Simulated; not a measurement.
# SiC/Be2C/Hf: a contact from a semiconductor to a metal, part 4 of 5

Wanted: barrier heights, local density of states and T(E) for SiC/Be2C/Hf. The semiconductor is SiC zinc blende(111), undoped, with its far face capped by hydrogen, and the metal is Hf hcp(0001), with Be2C fluorite(111) between them (whole trilayers). After relaxation the nearest pair at the metal is Hf–Be at 2.57 Å, at a slant. The common net has a side of 3.062 Å, which strains the semiconductor by -1.1 %, the layer between by +0.0 % and the metal by -4.3 %, against typed lattice constants near PBE's. The first steps treat the bulk crystals alone.

PBE DFT, plane waves, PAW files (the session's first sound run).

So far. Step 4 (Relaxing the interfaces): The largest force component on a free atom ends at 0.018 eV/Å. At one or more of this run's solves the program warned of density in the dipole ramp over its bound, where dipole, forces and levels can be off. Step 5 (T(E) from the semiconductor into the metal, atomic …): The semiconductor's channels close between -0.85 and +0.50 eV. In the worse lead the potential repeats within 7 meV, which the program lets pass.

### 6. T(E) from the semiconductor into the metal, atomic planes in the barrier 9, gap between the electrodes 10.34 Å

Level of this step: PBE DFT, plane waves, PAW files; ballistic transmission by layer matching between semi-infinite leads.

System of this step: SiC/Be2C/Hf. The cell holds 36 atoms: 10 C, 7 Si, 6 Be, 12 Hf and 1 H. Cell: a = 3.062 Å, b = 3.062 Å, c = 70.130 Å, α = 90.0°, β = 90.0°, γ = 120.0°. Regions: left electrode, 14 atoms (7 C and 7 Si); barrier, 9 atoms (6 Be and 3 C); right electrode, 12 atoms (12 Hf). Vacuum lies along c.

A thicker layer between them.

Input file input.yaml:

```yaml
crystal:
  lattice:
    - [3.062, 0.0, 0.0]
    - [-1.531, 2.6517697864, 0.0]
    - [0.0, 0.0, 70.1296639056]
  atoms:
    - { symbol: C, position: [0.66666667, 0.33333333, 0.1155003396] }
    - { symbol: Si, position: [0.0, 0.0, 0.1246331331] }
    - { symbol: C, position: [0.0, 0.0, 0.15164208] }
    - { symbol: Si, position: [0.33333333, 0.66666667, 0.1607748734] }
    - { symbol: C, position: [0.33333333, 0.66666667, 0.1877838203] }
    - { symbol: Si, position: [0.66666667, 0.33333333, 0.1969166138] }
    - { symbol: C, position: [0.66666667, 0.33333333, 0.2239255606] }
    - { symbol: Si, position: [0.0, 0.0, 0.2330583541] }
    - { symbol: C, position: [0.0, 0.0, 0.2600673009] }
    - { symbol: Si, position: [0.33333333, 0.66666667, 0.2692000944] }
    - { symbol: C, position: [0.33333333, 0.66666667, 0.2962090413] }
    - { symbol: Si, position: [0.66666667, 0.33333333, 0.3053418347] }
    - { symbol: C, position: [0.66666667, 0.33333333, 0.3324016314] }
    - { symbol: Si, position: [0.0, 0.0, 0.3414251035] }
    - { symbol: Be, position: [0.33333333, 0.66666667, 0.373876137] }
    - { symbol: C, position: [0.66666667, 0.33333333, 0.383719778] }
    - { symbol: Be, position: [0.0, 0.0, 0.39019543] }
    - { symbol: Be, position: [0.66666667, 0.33333333, 0.4096554832] }
    - { symbol: C, position: [0.0, 0.0, 0.4201234085] }
    - { symbol: Be, position: [0.33333333, 0.66666667, 0.4269844745] }
    - { symbol: Be, position: [0.0, 0.0, 0.4460706707] }
    - { symbol: C, position: [0.33333333, 0.66666667, 0.4572728956] }
    - { symbol: Be, position: [0.66666667, 0.33333333, 0.4621685232] }
    - { symbol: Hf, position: [0.0, 0.0, 0.488833912] }
    - { symbol: Hf, position: [0.66666667, 0.33333333, 0.5260685903] }
    - { symbol: Hf, position: [0.0, 0.0, 0.5635116525] }
    - { symbol: Hf, position: [0.66666667, 0.33333333, 0.6009197902] }
    - { symbol: Hf, position: [0.0, 0.0, 0.6383279279] }
    - { symbol: Hf, position: [0.66666667, 0.33333333, 0.6757360656] }
    - { symbol: Hf, position: [0.0, 0.0, 0.7131442033] }
    - { symbol: Hf, position: [0.66666667, 0.33333333, 0.7505523409] }
    - { symbol: Hf, position: [0.0, 0.0, 0.7879604786] }
    - { symbol: Hf, position: [0.66666667, 0.33333333, 0.8253686163] }
    - { symbol: Hf, position: [0.0, 0.0, 0.862776754] }
    - { symbol: Hf, position: [0.66666667, 0.33333333, 0.9001848917] }
    - { symbol: H, position: [0.66666667, 0.33333333, 0.0998151083] }
kpoints:
  mp_grid: { grid: [12, 12, 1] }
scf:
  occupations: { method: fermi_dirac, width: 0.1 }
  max_iter: 150
hamiltonian:
  xc: pbe
efield:
  axis: 3
  dipole_correction: true
output:
  transmission:
    kmesh: [18, 18]
    e_range: [-2.5, 2.5]
    de: 0.05
    leads: [[5, 7], [29, 31]]
  dos: { projected: true, e_range: [-6, 5], de: 0.05 }
  write_potential: true
  write_density: true
  volumetric_format: npy
```

The run is started by

```console
> dft run input.yaml --threads 4 --pin off --max-ram 10240MiB --backend cpu --events-out ev --progress --plain --runs-dir out
```

Numbers of over 12 decimals in the logs are rounded to 6 here.

What it wrote:

```text
[...]
Crystal: 36 atoms, lattice volume = 569.433 Å³
Basis set: ecut = 420 eV, 11107 PW (Γ)
Bands: 236, of which v1, the nominal top of the filled ones, is band 197 counted from 1 (196 counted from 0)
Symmetry: 6 space group operations
[...]
k-points: 19 of 144 (time reversal used)
[...]
SCF iter   1: F=—  HF=-196190.114496 eV  |F-HF|=—  |Δ(HF+E_count)|=         —  Δρ=8.78e-3  dr2=4.97e1  ethr=1.77e-3  p=-0.140 e·Å  D=-4.46e-2 V/Å  ΔV_dip=3.13 eV  dr2_dipole=4.13e1  V_vac-E_F(+/−)=4.69/1.65 eV  ⟨swp⟩=8.4  Hψ=20854  notcnv=0  defer=43
[...]
SCF iter  15: F=-196189.693100 eV  HF=-196189.693100 eV  |F-HF|=9.32e-8  |Δ(HF+E_count)|=   7.51e-9  Δρ=1.09e-6  dr2=5.61e-8  ethr=2.54e-11  p=-0.051 e·Å  D=-1.63e-2 V/Å  ΔV_dip=1.15 eV  dr2_dipole=4.81e-8  V_vac-E_F(+/−)=4.32/3.27 eV  ⟨swp⟩=15.1  Hψ=19497  notcnv=0
[...]
SCF 1 converged in 15 iterations: F = -196189.693100 eV  dr2 = 5.61e-8
[...]
transmission: 204 of 2035 steps passed
transmission: 408 of 2035 steps passed
[...]
transmission: 2035 of 2035 steps passed
[...]
SCF converged after 15 iterations
Free energy (F): -196189.693100 eV
[...]
Internal energy: -196189.204800 eV  (E = F + TS)
E sigma→0 (E₀):  -196189.448950 eV
Entropy (-TS):   -0.488300 eV (-13.564 meV/atom)
Fermi energy:    12.453494 eV
Dipole field:    D = -0.016165 V/Å  (p = -0.050871 e·Å, saw-weighted, corrected)
Work function:   Φ+ = 4.3086 eV (in doubt: plateau slope 6.5e-1 eV/Å)   Φ− = 3.2749 eV
[...]
--- Band table (eV; the first three rows and the last of 19) ---
  k-point 0: bands = [... 193 lower, 12.8609, 12.9284, 13.0513, 13.1560, 13.6181, 13.6181, 13.7873, 13.7873, ... 35 higher]
  k-point 1: bands = [... 193 lower, 12.8801, 12.9427, 13.0145, 13.0511, 13.3209, 13.5107, 13.5250, 13.6015, ... 35 higher]
  k-point 2: bands = [... 193 lower, 12.5882, 12.6552, 12.7378, 12.7758, 12.8663, 12.9490, 13.0571, 13.1840, ... 35 higher]
  k-point 18: bands = [... 193 lower, 11.2548, 11.5792, 11.5902, 12.3340, 12.3898, 12.4022, 12.4316, 12.4368, ... 35 higher]
--- Transmission ---
  basis      : 73 plane waves across, 55 finite elements along
  points     : 37, standing for a mesh of 18 x 18
[...]
channels       : 0.000000e0 a spin
[...]
slowest decay  : 0.1649 /Å at (0.5000, 0.0000)
[...]
channels       : 6.296296e-1 a spin
[...]
slowest decay  : 0.0356 /Å at (0.2222, 0.0000)
  junction   : crystal 0 to crystal 1, 16.97 to 44.15 Å
    transmission   : 0.000000e0 a spin
[...]
```

Wall time 6.1 min (4 threads of Arm Neoverse V2, shared host); peak memory 4.5 GiB; 24 min of CPU time.

Numbers from this step:

```
free energy                      : -196189.6931 eV
Fermi energy                     : 12.45 eV
potential step in the lower lead : 5.3 meV
potential step in the upper lead : 4.5 meV
```

One spin. Transmission, zone mean against energy, zero at the Fermi level:

```
energy (eV)  transmission, zone mean
      -2.50                    0.192
      -2.40                    0.225
      -2.35                    0.201
      -2.25                    0.143
      -2.10                   0.0704
      -1.95                   0.0192
      -1.80                  0.00561
      -1.70                  0.00133
      -1.55                  0.00255
      -1.40                  0.00323
      -1.30                  0.00225
      -1.15                        0
      -1.00                        0
      -0.90                        0
      -0.75                        0
      -0.60                        0
      -0.45                        0
      -0.35                        0
      -0.20                        0
      -0.05                        0
       0.00                        0
       0.05                        0
       0.20                        0
       0.35                        0
       0.45                        0
       0.60                   0.0108
       0.75                   9.0e-4
       0.90                   8.1e-4
       1.00                  0.00239
       1.15                  0.00372
       1.30                  0.00435
       1.40                  0.00465
       1.55                  0.00979
       1.70                   0.0191
       1.80                   0.0435
       1.95                   0.0958
       2.10                   0.0582
       2.25                   0.0634
       2.35                   0.0774
       2.50                   0.0871
```

One spin. Open channels, zone mean against energy, zero at the Fermi level:

| energy (eV) | lower lead | upper lead |
| --- | --- | --- |
| -2.400 | 1.47 | 0.676 |
| -2.200 | 1.34 | 0.602 |
| -2.000 | 1.03 | 0.552 |
| -1.800 | 0.769 | 0.552 |
| -1.600 | 0.583 | 0.528 |
| -1.400 | 0.417 | 0.738 |
| -1.200 | 0.269 | 1.10 |
| -1.000 | 0.0617 | 1.31 |
| -0.800 | 0 | 1.25 |
| -0.600 | 0 | 1.05 |
| -0.400 | 0 | 0.472 |
| -0.200 | 0 | 0.414 |
| 0.000 | 0 | 0.630 |
| 0.200 | 0 | 1.07 |
| 0.400 | 0 | 1.19 |
| 0.600 | 0.0278 | 1.22 |
| 0.800 | 0.0648 | 1.10 |
| 1.000 | 0.120 | 1.18 |
| 1.200 | 0.176 | 0.787 |
| 1.400 | 0.213 | 0.679 |
| 1.600 | 0.306 | 0.775 |
| 1.800 | 0.343 | 0.812 |
| 2.000 | 0.361 | 0.929 |
| 2.200 | 0.509 | 0.904 |
| 2.400 | 0.602 | 1.18 |

Projected DOS an atom over height of the atomic layer and energy from the Fermi level. Layers: H C Si C Si C Si C Si C Si C Si C Si Be C Be Be C Be Be BeC Hf Hf Hf Hf Hf Hf Hf Hf Hf Hf Hf Hf; projections on atoms miss part of the total, and the computed bands can run out at the top of the range; a column is the mean of 3 neighbouring layers, the last of those left over.

Ten even steps from '0' (0.00 states/eV) to '9' (1.60 states/eV), each cell a mean:
```
000000012232
111110014444
112110024336
000000024445
011010024445
000010025557
000000025565
000000015665
000000028899
000010039989
000020013337
000010018887
010100017778
121211014443
132322115554
232322125445
242321124443
132321113432
132321211111
222221211111
211221110000
222221110000
```
Columns: height of the atomic layer (Å) from 7.95 to 61.8 (not evenly spaced); rows upwards: energy from the Fermi level (eV) from -6 to 5.05.

The semiconductor's channels close between -0.90 and +0.45 eV. In the worse lead the potential repeats within 5.3 meV, which the program lets pass. At one or more of this run's solves the program warned of density in the dipole ramp over its bound, where dipole, forces and levels can be off.

### 7. The contact's transmission, atomic planes in the barrier 12, gap between the electrodes 12.89 Å

System of this step: SiC/Be2C/Hf. The cell holds 39 atoms: 11 C, 7 Si, 8 Be, 12 Hf and 1 H. Cell: a = 3.062 Å, b = 3.062 Å, c = 72.683 Å, α = 90.0°, β = 90.0°, γ = 120.0°. Regions: left electrode, 14 atoms (7 C and 7 Si); barrier, 12 atoms (8 Be and 4 C); right electrode, 12 atoms (12 Hf). Vacuum lies along c.

A thicker layer between them.

Input file input.yaml:

```yaml
crystal:
  lattice:
    - [3.062, 0.0, 0.0]
    - [-1.531, 2.6517697864, 0.0]
    - [0.0, 0.0, 72.683448764]
  atoms:
    - { symbol: C, position: [0.66666667, 0.33333333, 0.1114421528] }
    - { symbol: Si, position: [0.0, 0.0, 0.120254059] }
    - { symbol: C, position: [0.0, 0.0, 0.1463140272] }
    - { symbol: Si, position: [0.33333333, 0.66666667, 0.1551259335] }
    - { symbol: C, position: [0.33333333, 0.66666667, 0.1811859017] }
    - { symbol: Si, position: [0.66666667, 0.33333333, 0.189997808] }
    - { symbol: C, position: [0.66666667, 0.33333333, 0.2160577762] }
    - { symbol: Si, position: [0.0, 0.0, 0.2248696824] }
    - { symbol: C, position: [0.0, 0.0, 0.2509296507] }
    - { symbol: Si, position: [0.33333333, 0.66666667, 0.2597415569] }
    - { symbol: C, position: [0.33333333, 0.66666667, 0.2858015251] }
    - { symbol: Si, position: [0.66666667, 0.33333333, 0.2946134314] }
    - { symbol: C, position: [0.66666667, 0.33333333, 0.3207224627] }
    - { symbol: Si, position: [0.0, 0.0, 0.3294288887] }
    - { symbol: Be, position: [0.33333333, 0.66666667, 0.360739732] }
    - { symbol: C, position: [0.66666667, 0.33333333, 0.3702375097] }
    - { symbol: Be, position: [0.0, 0.0, 0.376485635] }
    - { symbol: Be, position: [0.66666667, 0.33333333, 0.3952619454] }
    - { symbol: C, position: [0.0, 0.0, 0.4053620726] }
    - { symbol: Be, position: [0.33333333, 0.66666667, 0.4119820702] }
    - { symbol: Be, position: [0.0, 0.0, 0.4303976593] }
    - { symbol: C, position: [0.33333333, 0.66666667, 0.4404977865] }
    - { symbol: Be, position: [0.66666667, 0.33333333, 0.4471177841] }
    - { symbol: Be, position: [0.33333333, 0.66666667, 0.4655333731] }
    - { symbol: C, position: [0.66666667, 0.33333333, 0.4763419999] }
    - { symbol: Be, position: [0.0, 0.0, 0.481065616] }
    - { symbol: Hf, position: [0.33333333, 0.66666667, 0.5067940974] }
    - { symbol: Hf, position: [0.0, 0.0, 0.5427205087] }
    - { symbol: Hf, position: [0.33333333, 0.66666667, 0.5788479822] }
    - { symbol: Hf, position: [0.0, 0.0, 0.6149417583] }
    - { symbol: Hf, position: [0.33333333, 0.66666667, 0.6510355343] }
    - { symbol: Hf, position: [0.0, 0.0, 0.6871293104] }
    - { symbol: Hf, position: [0.33333333, 0.66666667, 0.7232230865] }
    - { symbol: Hf, position: [0.0, 0.0, 0.7593168625] }
    - { symbol: Hf, position: [0.33333333, 0.66666667, 0.7954106386] }
    - { symbol: Hf, position: [0.0, 0.0, 0.8315044146] }
    - { symbol: Hf, position: [0.33333333, 0.66666667, 0.8675981907] }
    - { symbol: Hf, position: [0.0, 0.0, 0.9036919668] }
    - { symbol: H, position: [0.66666667, 0.33333333, 0.0963080332] }
kpoints:
  mp_grid: { grid: [12, 12, 1] }
scf:
  occupations: { method: fermi_dirac, width: 0.1 }
  max_iter: 150
hamiltonian:
  xc: pbe
efield:
  axis: 3
  dipole_correction: true
output:
  transmission:
    kmesh: [18, 18]
    e_range: [-2.5, 2.5]
    de: 0.05
    leads: [[5, 7], [32, 34]]
  dos: { projected: true, e_range: [-6, 5], de: 0.05 }
  write_potential: true
  write_density: true
  volumetric_format: npy
```

What it wrote:

```text
[...]
Crystal: 39 atoms, lattice volume = 590.169 Å³
Basis set: ecut = 420 eV, 11463 PW (Γ)
Bands: 241, of which v1, the nominal top of the filled ones, is band 201 counted from 1 (200 counted from 0)
Symmetry: 6 space group operations
[...]
k-points: 19 of 144 (time reversal used)
[...]
points     : 37, standing for a mesh of 18 x 18
[...]
channels       : 0.000000e0 a spin
[...]
slowest decay  : 0.1651 /Å at (0.5000, 0.0000)
[...]
channels       : 6.296296e-1 a spin
[...]
slowest decay  : 0.0357 /Å at (0.2222, 0.0000)
  junction   : crystal 0 to crystal 1, 16.97 to 46.71 Å
    transmission   : 0.000000e0 a spin
[...]
[key lines of the parts left out:]
SCF converged after 16 iterations
Free energy (F): -196626.741314 eV
Fermi energy:    12.369055 eV
Dipole field:    D = -0.015525 V/Å  (p = -0.050634 e·Å, saw-weighted, corrected)
Work function:   Φ+ = 4.2159 eV (in doubt: plateau slope 1.1e0 eV/Å)   Φ− = 3.2757 eV (in doubt: plateau slope 1.3e-2 eV/Å)
```

The job ended after 7 min (4 threads; peak memory 4.7 GiB; 28 min of CPU time).

The semiconductor's channels close between -0.90 and +0.45 eV. In the worse lead the potential repeats within 7.7 meV, which the program lets pass. At one or more of this run's solves the program warned of density in the dipole ramp over its bound, where dipole, forces and levels can be off.

### 8. Comparing the runs

Times are for 4 threads of Arm Neoverse V2, shared host. The series side by side:

```
no.  gap between the electrodes (Å)  potential step in the lower lead (meV)     time  memory (GiB)
  1                            7.78                                       2  5.6 min           4.3
  2                           10.34                                     5.3  6.1 min           4.5
  3                           12.89                                     7.7    7 min           4.7
```

The runs together. Table of transmission, zone mean by energy, zero at the Fermi level:

```
energy (eV)     7.78    10.34    12.89
     -2.400    0.102    0.225   0.0864
     -2.250   0.0287    0.143   0.0748
     -2.200   0.0162    0.124   0.0294
     -2.000   0.0124   0.0306   0.0341
     -1.800  0.00414  0.00561   0.0186
     -1.600  0.00113   4.2e-4   4.7e-4
     -1.400  0.00528  0.00323  0.00362
     -1.200  0.00198   3.3e-4   4.2e-4
     -1.000        0        0        0
     -0.800        0        0        0
     -0.600        0        0        0
     -0.400        0        0        0
     -0.200        0        0        0
      0.000        0        0        0
      0.200        0        0        0
      0.400        0        0        0
      0.600   9.3e-4   0.0108   1.2e-4
      0.750   0.0423   9.0e-4   1.3e-4
      0.800   0.0234   6.3e-4   1.2e-4
      1.000   0.0182  0.00239  0.00145
      1.200   0.0215  0.00392  0.00421
      1.400  0.00959  0.00465   0.0107
      1.600   0.0130   0.0104   0.0813
      1.800   0.0175   0.0435   0.0420
      1.950   0.0285   0.0958   0.0175
      2.000   0.0355   0.0951   0.0151
      2.200    0.123   0.0612   0.0191
      2.400    0.234   0.0814   0.0315
```

[end of part 4 of 5]

[Logs are printed without paths, hosts, clocks, repeated set-up lines and the standing remarks that a program may print on its own settings, such as how far it seeks lower states.]

[Hosts, paths, dates, database ids (printed as entryN), source tags and the programs' standing remarks are cut or masked in the printed files.]
